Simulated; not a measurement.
# The (110) face of bcc Mo (6-atom slab): surface electronic structure, part 2 of 3

Wanted: the bands by layer, the work function or ionisation potential, and valence spectra of the (110) face of bcc Mo (6-atom slab).

DFT, PBEsol, plane-wave PAW, scalar-relativistic; PAW set soft_1.

So far, work function, upper face (eV): step 2 (relaxing the atoms) 4.62.

## Step 3: Layer-resolved bands, DOS and potential (continued)

A(k,E), top over k along the path and E. Zero: Fermi level.

Values in eV⁻¹, 12 rows by 16 columns, each cell a mean:
```
0.73 0.50 1.10 0.61 1.76 1.17 0.44 0.75 0.56 0.90 0.82 1.38 0.57 1.20 1.14 0.76
0.47 0.78 1.24 1.43 2.02 0.74 0.44 0.60 0.87 1.31 1.56 0.86 0.77 0.89 1.07 0.51
0.77 1.38 1.66 2.61 1.92 0.59 0.53 0.77 1.55 1.99 2.43 1.94 1.43 0.76 1.04 0.80
0.39 1.35 1.39 0.71 1.63 0.72 0.34 0.65 1.49 1.12 0.82 1.65 1.09 0.99 1.30 0.39
1.57 1.50 0.82 0.66 0.79 1.04 1.01 1.57 1.37 0.68 0.75 1.37 1.64 1.29 1.35 1.61
1.09 0.71 0.78 0.73 0.53 1.03 0.80 0.99 0.68 0.81 0.64 0.78 1.44 1.90 1.75 1.23
0.98 1.28 0.63 0.19 0.96 1.44 1.10 1.04 1.29 0.35 0.27 1.14 1.78 1.70 1.37 0.94
1.19 0.93 1.02 0.89 0.89 1.28 1.39 1.20 0.81 1.05 0.97 0.71 0.43 0.36 0.36 1.17
0.58 0.44 0.59 0.92 0.46 0.36 1.06 0.48 0.51 0.71 0.81 0.41 0.08 0.08 0.08 0.47
0.08 0.09 0.48 0.49 0.25 0.07 0.13 0.07 0.17 0.52 0.50 0.18 0.04 0.04 0.04 0.07
0.04 0.03 0.23 0.41 0.09 0.03 0.05 0.03 0.05 0.33 0.36 0.05 0.03 0.02 0.02 0.03
0.02 0.02 0.05 0.13 0.03 0.02 0.03 0.02 0.02 0.09 0.11 0.02 0.02 0.02 0.02 0.02
```
Columns: k along the path (Å⁻¹) from 0 to 6.20 (not evenly spaced); rows upwards: E (eV) from -7.7 to 0.144.

A(k,E), middle over k along the path and E. Zero: Fermi level.

Ten even steps from '_' (0.02 eV⁻¹) to '@' (3.33 eV⁻¹), each cell a mean:
```
::..__..::....::====--........__....__..--==::......::::..::
::::..__::....::==--..__..::::__..::....::..____..........::
__::..__::::::::--++__......::....::::::::____..::..__..::__
....--..::----++++--::......::::..--------....--..__..::::..
::::------**@@%%**..::::::::..==--==%%%%++====--::....----::
__::--**++++==##%%--..____..::++****==++@@##--==========::__
__..::++**==----++::..______..--**++------%%##--::--==--..__
..::--==--::::::==--::::....::====::::::--==**++--====::::..
--==**==::::::::::::::..::--==**--::::::::--====------==----
++**==::::::::..__--::::--****----::::::....::--======**++++
==::..........__..==--::----::..........__..--::==++**==++==
----::::________..------------::..________--==****##%%--::--
....::--::____..--==--::::....::--..____..--==##**==::==::..
::::::::--....::--::++--::::::::::::....--::::..::..__::--::
--==++..::--::--..::==++==--++--..--::----....__________----
--::..::..--==::..__..==++--..::....====....____________..--
______....__..__..____....______..__....__..________________
________..____....______________....____..__________________
________....__..__________________..__....__________________
__________::....__________________........__________________
__________....______________________....____________________
____________________________________________________________
```
Columns: k along the path (Å⁻¹) from 0 to 6.20 (not evenly spaced); rows upwards: E (eV) from -7.7 to 0.144.

Peaks of A(k,E) at the labelled points: for each region the eleven nearest the zero at most, each over 6 % of that point's highest, and the highest may be left out; weight and spread sum the levels within three half widths or 0.3 eV, so near peaks share levels. Peaks of the spectral function, the first 40 of 104 rows:

| point | weight on | E (eV) | A (1/eV) | weight near the peak | rms spread of levels (eV) |
| --- | --- | --- | --- | --- | --- |
| (½,0) | total | -5.26 | 4.77 | 2 | 0 |
| (½,0) | total | -4.78 | 4.905 | 2 | 0 |
| (½,0) | total | -4.04 | 4.882 | 2 | 0 |
| (½,0) | total | -3.38 | 5.697 | 4 | 0.151 |
| (½,0) | total | -3.1 | 6.089 | 6 | 0.252 |
| (½,0) | total | -2.8 | 5.473 | 4 | 0.158 |
| (½,0) | total | -1.28 | 4.483 | 2 | 0 |
| (½,0) | total | -0.1 | 4.514 | 2 | 0 |
| (½,0) | top | -5.26 | 1.264 | 0.499 | 0 |
| (½,0) | top | -4.78 | 1.941 | 0.828 | 0 |
| (½,0) | top | -4.04 | 1.582 | 0.65 | 0 |
| (½,0) | top | -3.1 | 2.317 | 1.98 | 0.228 |
| (½,0) | top | -2.8 | 2.04 | 1.593 | 0.158 |
| (½,0) | top | -1.28 | 1.432 | 0.636 | 0 |
| (½,0) | top | -0.1 | 1.582 | 0.704 | 0 |
| (½,0) | middle | -5.26 | 2.24 | 1.001 | 0 |
| (½,0) | middle | -4.8 | 1.026 | 0.344 | 0 |
| (½,0) | middle | -4.02 | 1.719 | 0.699 | 0 |
| (½,0) | middle | -3.4 | 2.909 | 1.54 | 0.121 |
| (½,0) | middle | -2.8 | 1.391 | 0.813 | 0.154 |
| (½,0) | middle | -1.28 | 1.617 | 0.727 | 0 |
| (½,0) | middle | -0.1 | 1.348 | 0.591 | 0 |
| Γ | total | -5.14 | 4.036 | 4 | 0.211 |
| Γ | total | -3.4 | 3.334 | 2 | 0.096 |
| Γ | total | -3.3 | 3.379 | 2 | 0.096 |
| Γ | total | -2.74 | 2.759 | 1 | 0 |
| Γ | total | -2.12 | 3.086 | 1 | 0 |
| Γ | total | -1.38 | 10.35 | 7 | 0.126 |
| Γ | total | -0.82 | 3.631 | 4 | 0.331 |
| Γ | total | -0.48 | 3.079 | 2 | 0.171 |
| Γ | top | -5.4 | 1.256 | 1.345 | 0.203 |
| Γ | top | -5.14 | 1.607 | 1.345 | 0.203 |
| Γ | top | -3.28 | 1.296 | 0.729 | 0.094 |
| Γ | top | -2.74 | 0.75 | 0.251 | 0 |
| Γ | top | -2.12 | 0.836 | 0.242 | 0 |
| Γ | top | -1.32 | 3.547 | 2.424 | 0.137 |
| Γ | top | -0.82 | 1.471 | 1.706 | 0.314 |
| Γ | top | -0.48 | 1.048 | 0.765 | 0.169 |
| Γ | middle | -5.42 | 1.867 | 0.993 | 0.077 |
| Γ | middle | -4.98 | 0.935 | 0.889 | 0.198 |

The DOS has structure finer than the step of the table below, so its rows give means over 0.25 eV, whole bins alone (the curve runs from -8.88 to -0.075 eV). Peaks (eV: height): total -3.975: 7.98, -2.875: 9.72, -1.775: 9.26, -0.775: 5.60; Mo 4d -3.975: 6.79, -2.875: 9.38, -1.775: 8.1; Mo 5s -4.775: 1.46, -1.775: 0.868, -0.675: 0.700; Mo 5p* -3.775: 0.163, -2.775: 0.173, -1.775: 0.293, -0.775: 0.267.

* holds the states left over by the projection beside any projected weight of its own. DOS against E, zero at the Fermi level; means over each step; values in states/eV/cell:

| E (eV) | total | Mo 4d | Mo 5s | Mo 5p* |
| --- | --- | --- | --- | --- |
| -7.75 | 0 | 0 | 0 | 0 |
| -7.50 | 2.1e-4 | 0 | 2.1e-4 | 1.5e-6 |
| -7.25 | 0.0265 | 7.7e-5 | 0.0262 | 2.4e-4 |
| -7.00 | 0.149 | 5.3e-4 | 0.147 | 0.00161 |
| -6.75 | 0.215 | 0.00180 | 0.209 | 0.00362 |
| -6.50 | 0.283 | 0.00503 | 0.272 | 0.00620 |
| -6.25 | 0.429 | 0.0145 | 0.403 | 0.0116 |
| -6.00 | 0.528 | 0.0243 | 0.488 | 0.0164 |
| -5.75 | 0.533 | 0.0555 | 0.459 | 0.0183 |
| -5.50 | 1.13 | 0.427 | 0.676 | 0.0300 |
| -5.25 | 2.91 | 1.94 | 0.927 | 0.0467 |
| -5.00 | 4.75 | 3.40 | 1.27 | 0.0732 |
| -4.75 | 6.38 | 4.85 | 1.43 | 0.106 |
| -4.50 | 7.13 | 5.72 | 1.29 | 0.124 |
| -4.25 | 7.43 | 6.13 | 1.16 | 0.138 |
| -4.00 | 7.79 | 6.60 | 1.05 | 0.146 |
| -3.75 | 7.16 | 6.23 | 0.776 | 0.155 |
| -3.50 | 6.37 | 5.89 | 0.351 | 0.125 |
| -3.25 | 8.88 | 8.57 | 0.155 | 0.151 |
| -3.00 | 9.35 | 9.04 | 0.148 | 0.163 |
| -2.75 | 9.03 | 8.66 | 0.203 | 0.169 |
| -2.50 | 6.91 | 6.52 | 0.241 | 0.149 |
| -2.25 | 5.84 | 5.40 | 0.304 | 0.137 |
| -2.00 | 7.11 | 6.40 | 0.515 | 0.194 |
| -1.75 | 9.00 | 7.88 | 0.838 | 0.282 |
| -1.50 | 8.24 | 7.12 | 0.837 | 0.283 |
| -1.25 | 6.38 | 5.36 | 0.765 | 0.250 |
| -1.00 | 4.67 | 3.98 | 0.492 | 0.203 |
| -0.75 | 5.31 | 4.41 | 0.648 | 0.254 |
| -0.50 | 4.06 | 3.35 | 0.496 | 0.208 |
| -0.25 | 3.82 | 3.24 | 0.375 | 0.208 |

Sums over each group's atoms; a table of it gives point samples, which can step over narrow peaks. Table of DOS of the group by E, zero at the Fermi level; 7 of 10 lines; values in states/eV:

| E (eV) | other layers: Mo 4d | layer 3: Mo 4d | middle: Mo 4d | layer 2: Mo 4d | layer 1: Mo 4d | other layers: Mo 5s | layer 1: Mo 5s |
| --- | --- | --- | --- | --- | --- | --- | --- |
| -8.82 | 0 | 0 | 0 | 0 | 0 | 0 | 0 |
| -8.22 | 0 | 0 | 0 | 0 | 0 | 0 | 0 |
| -7.62 | 0 | 0 | 0 | 0 | 0 | 0 | 0 |
| -7.03 | 2.1e-4 | 2.9e-5 | 2.9e-5 | 1.5e-4 | 6.8e-5 | 0.0327 | 0.00616 |
| -6.42 | 0.00273 | 6.9e-4 | 6.9e-4 | 0.00204 | 6.9e-4 | 0.0848 | 0.0201 |
| -5.83 | 0.00914 | 0.00582 | 0.00582 | 0.00594 | 0.00321 | 0.138 | 0.0340 |
| -5.22 | 0.561 | 0.494 | 0.494 | 0.440 | 0.121 | 0.289 | 0.0844 |
| -4.42 | 1.99 | 1.01 | 1.01 | 1.39 | 0.602 | 0.425 | 0.194 |
| -3.83 | 2.23 | 1.06 | 1.06 | 1.15 | 1.08 | 0.338 | 0.239 |
| -3.23 | 2.78 | 1.64 | 1.64 | 1.81 | 0.966 | 0.0542 | 0.0376 |
| -2.62 | 2.50 | 1.30 | 1.30 | 1.10 | 1.40 | 0.0840 | 0.0459 |
| -2.02 | 1.95 | 1.15 | 1.15 | 0.891 | 1.06 | 0.140 | 0.0643 |
| -1.43 | 2.31 | 1.05 | 1.05 | 0.732 | 1.58 | 0.291 | 0.214 |
| -0.82 | 1.76 | 0.492 | 0.492 | 0.546 | 1.21 | 0.254 | 0.189 |
| -0.23 | 1.25 | 0.411 | 0.411 | 0.440 | 0.808 | 0.163 | 0.115 |

This run's widths, added to any smearing of the DOS itself: Gaussian 0.35 eV, Lorentzian 0.05 eV plus 0.08 an eV of depth. Intensity against binding energy, zero at the Fermi level; values in % of the maximum within 13 eV:

| binding energy (eV) | 21.2 eV | 60 eV | 250 eV | 1486.7 eV | 8047.8 eV |
| --- | --- | --- | --- | --- | --- |
| -1.0 | 1.37 | 1.42 | 1.39 | 1.40 | 1.59 |
| -0.5 | 2.41 | 2.52 | 2.44 | 2.45 | 2.77 |
| 0.0 | 25.9 | 27.8 | 26.4 | 26.2 | 29.0 |
| 0.5 | 47.1 | 51.3 | 48.1 | 47.8 | 56.4 |
| 1.0 | 58.4 | 63.0 | 59.5 | 59.1 | 68.3 |
| 1.5 | 85.0 | 89.0 | 86.1 | 86.2 | 96.7 |
| 2.0 | 81.5 | 82.8 | 82.1 | 82.5 | 86.0 |
| 2.5 | 84.1 | 85.2 | 84.3 | 84.1 | 79.8 |
| 3.0 | 99.4 | 99.0 | 99.4 | 99.5 | 91.4 |
| 3.5 | 80.4 | 79.8 | 80.7 | 81.5 | 83.3 |
| 4.0 | 73.2 | 73.7 | 74.1 | 75.6 | 91.7 |
| 4.5 | 61.0 | 60.4 | 62.1 | 64.5 | 88.5 |
| 5.0 | 38.2 | 37.4 | 39.2 | 41.6 | 66.6 |
| 5.5 | 14.6 | 14.5 | 15.3 | 16.8 | 34.8 |
| 6.0 | 5.13 | 5.41 | 5.66 | 6.59 | 19.4 |
| 6.5 | 2.69 | 2.91 | 3.04 | 3.64 | 12.1 |
| 7.0 | 1.71 | 1.83 | 1.90 | 2.22 | 6.72 |
| 7.5 | 1.21 | 1.25 | 1.28 | 1.41 | 3.18 |
| 8.0 | 0.910 | 0.925 | 0.947 | 1.01 | 1.87 |
| 8.5 | 0.715 | 0.723 | 0.738 | 0.781 | 1.31 |

Maxima picked by a test of local sharpness, so broad peaks and shoulders can be missing; peaks within 0.45 eV of a curve's cut are left out. Valence peaks, by row:

| photon energy (eV) | binding energy (eV) | height (% of the maximum within 13 eV) | main shell | its share (%) |
| --- | --- | --- | --- | --- |
| 21.2 | 2.95 | 100 | Mo 4d | 99.95 |
| 21.2 | 1.7 | 89.71 | Mo 4d | 99.88 |
| 60 | 2.9 | 100 | Mo 4d | 99.63 |
| 60 | 1.65 | 92.48 | Mo 4d | 98.88 |
| 250 | 2.95 | 100 | Mo 4d | 99.59 |
| 250 | 1.7 | 90.66 | Mo 4d | 98.77 |
| 1487 | 2.95 | 100 | Mo 4d | 98.98 |
| 1487 | 1.7 | 91.06 | Mo 4d | 96.97 |
| 8048 | 4.15 | 92.36 | Mo 4d | 63.15 |
| 8048 | 2.95 | 91.71 | Mo 4d | 89.89 |
| 8048 | 1.65 | 100 | Mo 4d | 73.13 |

From the Fermi level. The planar mean, electrostatic potential by z:

z (Å), planar mean, electrostatic potential (eV) and a bar from the least value:
```
      0.0        4.6 ##############################
      0.5        4.6 ##############################
      1.0        4.6 ##############################
      1.5        4.6 ##############################
      2.0        4.6 ##############################
      2.5        4.6 ##############################
      3.0        4.6 ##############################
      3.5        4.6 ##############################
      4.0        4.6 ##############################
      4.5        4.5 ##############################
      5.0        4.3 ##############################
      5.5        3.4 #############################
      6.0        0.6 ##########################
      6.5       -9.7 ##############
      7.0      -21.8 #
      7.5      -18.0 #####
      8.0       -5.4 ###################
      8.5       -7.8 ################
      9.0      -20.8 ##
      9.5      -20.4 ###
     10.0       -6.9 #################
     10.5       -3.4 #####################
     11.0      -15.7 ########
     11.5      -22.7 
     12.0      -12.8 ###########
     12.5       -2.4 ######################
     13.0       -9.1 ###############
     13.5      -21.6 #
     14.0      -18.9 ####
     14.5       -5.4 ###################
     15.0       -4.3 ####################
     15.5      -17.5 ######
     16.0      -22.4 
     16.5      -11.3 #############
     17.0       -3.9 #####################
     17.5      -14.8 #########
     18.0      -22.7 
     18.5      -13.5 ##########
     19.0       -1.0 ########################
     19.5        2.9 ############################
     20.0        4.1 #############################
     20.5        4.5 ##############################
     21.0        4.6 ##############################
     21.5        4.6 ##############################
     22.0        4.6 ##############################
     22.5        4.6 ##############################
     23.0        4.6 ##############################
     23.5        4.6 ##############################
     24.0        4.6 ##############################
     24.5        4.6 ##############################
```

Measured cost: 14 s on 4 threads of Intel Xeon at 2.60GHz (Ice Lake), shared host (SCF, states at listed k-points and DOS, PBEsol, Mo, 6 atoms, k-mesh 16×16×1, cutoff 420 eV).

(Continued in part 3 of 3.)

[Logs are printed without paths, hosts, clocks, repeated set-up lines and the standing remarks that a program may print on its own settings, such as how far it seeks lower states.]

[Hosts, paths, dates, database ids (printed as entryN), source tags and the programs' standing remarks are cut or masked in the printed files.]

[Maps of the electrostatic potential energy from the program leave out the sawtooth potential of an applied field or a dipole correction, so their vacuum need not be flat; work functions include it.]
